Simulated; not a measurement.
```json
{"subject": "A hypothetical structure for Na2RuCl4", "lattice_ang": [[-2.397, 2.397, 7.0461], [2.397, -2.397, 7.0461], [2.397, 2.397, -7.0461]], "atoms": [["Ru", 0.0, 0.0, 0.0], ["Cl", 0.171, 0.171, 1.0], ["Cl", 0.829, 0.829, 1.0], ["Cl", 0.5, 0.0, 0.5], ["Cl", 0.0, 0.5, 0.5], ["Na", 0.6374, 0.6374, 1.0], ["Na", 0.3626, 0.3626, 1.0]], "method": "DFT, r2SCAN, plane-wave PAW, files of the set soft_1, scalar-relativistic, no spin, cell and ions relaxed at zero pressure; PAW set soft_1 (and 1 further level or step)", "program": "unnamed code", "settings_of_one_run": "cutoff 500 eV, 8×8×8 k-mesh, Fermi-Dirac occupations, smearing width 0.05 eV, PAW set soft 1", "cost": "2 runs, 42 s in all on 4 threads of Intel Xeon 6975P-C (Granite Rapids), shared host (the runs of this entry)", "notes": "This run has no spin polarisation, although Ru can carry a moment. Bands cross the Fermi level, so it is a metal or semimetal at this level. Semilocal functionals can close a small real gap, so this isn’t settled for compounds with anions. The runs have no spin, and magnetism wasn’t tested.", "results": {"space_group_relaxed": "I4/mmm", "conventional_cell": "a = 4.794, b = 4.794, c = 14.092 Å; α = 90.0°, β = 90.0°, γ = 90.0°", "volume_per_atom": "23.13 Å³ (guess 23.21)"}}
```

[Logs are printed without paths, hosts, clocks, repeated set-up lines and the standing remarks that a program may print on its own settings, such as how far it seeks lower states.]

[Hosts, paths, dates, database ids (printed as entryN), source tags and the programs' standing remarks are cut or masked in the printed files.]
